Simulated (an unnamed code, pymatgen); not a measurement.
# Li₂ScBr₄: calculated diffraction lines

Space group I4/mmm (no. 139), a = 5.4642 Å, c = 11.4140 Å.

| site | atom | x | y | z |
| --- | --- | --- | --- | --- |
| 4c | Br | 0 | 1/2 | 0 |
| 4e | Br | 0 | 0 | 0.2421 |
| 2a | Sc | 0 | 0 | 0 |
| 4d | Li | 0 | 1/2 | 1/4 |

The structure is made up (other elements in a known structure type) and was relaxed with DFT (PBE) in that symmetry; it need not be stable.

Predict the lines for X-rays of λ = 0.2066 Å, 1° to 8° (lines of intensity 1 or more), with no thermal factor.

```tsv
2θ (°)	d (Å)	I	hkl
2.074	5.7070	1.7	002
2.402	4.9286	11.3	101
3.064	3.8638	1.3	110
3.700	3.1995	100.0	112
4.149	2.8535	36.6	004
4.334	2.7321	66.6	200
4.955	2.3895	3.5	211
5.622	2.1064	3.2	105
6.001	1.9734	54.3	204
6.130	1.9319	26.0	220
6.940	1.7067	18.0	116
7.101	1.6682	3.2	215
7.162	1.6538	34.5	312
7.405	1.5997	29.8	224
```

The strongest lines are 112 at 3.70°, 200 at 4.33° and 204 at 6.00°. Calculated with pymatgen: kinematic powder X-ray diffraction, neutral independent atoms without anomalous dispersion, Lorentz-polarisation factor of an unpolarised beam without monochromator.

Intensity goes as |F|² × multiplicity × Lorentz-polarisation factor, with F = Σ f exp(−B s²) × Σ exp 2πi(hx + ky + lz) over the elements, s = sin θ/λ (f in electrons):

| hkl | s (Å⁻¹) | Br: f·T × phase sum | Sc: f·T × phase sum | Li: f·T × phase sum | abs F | m | LP | I |
| --- | --- | --- | --- | --- | --- | --- | --- | --- |
| 112 | 0.156 | 29.79 × (-7.98) | 16.47 × (2.00) | 1.88 × (4.00) | 197.3 | 8 | 1916.0 | 100.0 |
| 312 | 0.302 | 23.77 × (-7.98) | 12.37 × (2.00) | 1.52 × (4.00) | 158.9 | 16 | 509.7 | 34.5 |
| 215 | 0.300 | 23.86 × (0.98) | 12.43 × (2.00) | 1.53 × (0.00) | 48.3 | 16 | 518.5 | 3.2 |

For 112, |F| is 71 % of what all atoms in phase would give; for 215 it is 22 %.

Give the powder pattern for neutrons of λ = 2.0775 Å, 2θ from 10° to 105° (lines of intensity 1 or more; isotropic B of 0.73 Å² (Br), 0.75 Å² (Sc) and 0.97 Å² (Li)).

```tsv
2θ (°)	d (Å)	I	hkl
20.974	5.7070	40.8	002
24.334	4.9286	78.5	101
31.191	3.8638	37.3	110
37.890	3.1995	69.0	112
38.863	3.1223	20.0	103
42.695	2.8535	50.0	004
44.692	2.7321	93.4	200
49.862	2.4643	31.2	202
51.534	2.3895	38.1	211
53.813	2.2954	26.2	114
59.095	2.1064	21.9	105
60.690	2.0561	18.0	213
63.521	1.9734	100.0	204
65.052	1.9319	48.9	220
66.192	1.9023	5.1	006
69.174	1.8299	18.0	222
70.552	1.7986	11.3	301
73.905	1.7279	16.1	310
74.982	1.7067	20.1	116
77.026	1.6682	29.0	215
77.820	1.6538	40.5	312
78.438	1.6429	6.1	303
80.981	1.5997	70.0	224
83.335	1.5625	3.1	107
83.421	1.5612	14.7	206
87.487	1.5023	17.0	321
89.301	1.4781	24.4	314
93.447	1.4267	14.2	008
93.704	1.4237	11.5	305
95.087	1.4079	9.8	323
98.999	1.3661	28.8	400
99.965	1.3563	5.2	217
100.051	1.3555	12.2	226
101.811	1.3384	9.8	118
102.867	1.3285	11.2	402
104.198	1.3164	14.6	411
```

The strongest lines are 204 at 63.52°, 200 at 44.69° and 101 at 24.33°. Calculated with pymatgen: kinematic powder neutron diffraction, constant wavelength, bound coherent scattering lengths of natural elements, Lorentz factor 1/(sin² θ cos θ), nuclear scattering alone.

Intensity goes as |F|² × multiplicity × Lorentz factor, with F = Σ b exp(−B s²) × Σ exp 2πi(hx + ky + lz) over the elements, s = sin θ/λ (b in fm):

| hkl | s (Å⁻¹) | Br: b·T × phase sum | Sc: b·T × phase sum | Li: b·T × phase sum | abs F | m | L | I |
| --- | --- | --- | --- | --- | --- | --- | --- | --- |
| 204 | 0.253 | 6.48 × (7.92) | 11.71 × (2.00) | -1.79 × (4.00) | 67.6 | 8 | 4.2 | 100.0 |
| 202 | 0.203 | 6.59 × (0.02) | 11.92 × (2.00) | -1.83 × (-4.00) | 31.3 | 8 | 6.2 | 31.2 |
| 002 | 0.088 | 6.76 × (0.02) | 12.22 × (2.00) | -1.89 × (-4.00) | 32.1 | 2 | 30.7 | 40.8 |

For 204, |F| is 82 % of what all atoms in phase would give; for 202 it is 37 %.

Scattering powers: Br Z = 35, b = 6.795 fm, Sc Z = 21, b = 12.29 fm and Li Z = 3, b = -1.9 fm. Li scatters neutrons with a negative length.

Run times and hardware (Li2ScBr4), all on 4 threads of Intel Xeon 6975P-C (Granite Rapids), shared host:

| program | run | level | atoms | k-mesh | cutoff | wall time |
| --- | --- | --- | --- | --- | --- | --- |
| pymatgen | X-ray powder pattern | – | – | – | – | 0.98 s |
| pymatgen | neutron powder pattern | – | – | – | – | 0.98 s |
| unnamed code | cell relaxation | PBE | 7 | 7×7×7 | 420 eV | 8.5 s |

[Logs are printed without paths, hosts, clocks, repeated set-up lines and the standing remarks that a program may print on its own settings, such as how far it seeks lower states.]

[A formula made up here can match a known compound.]
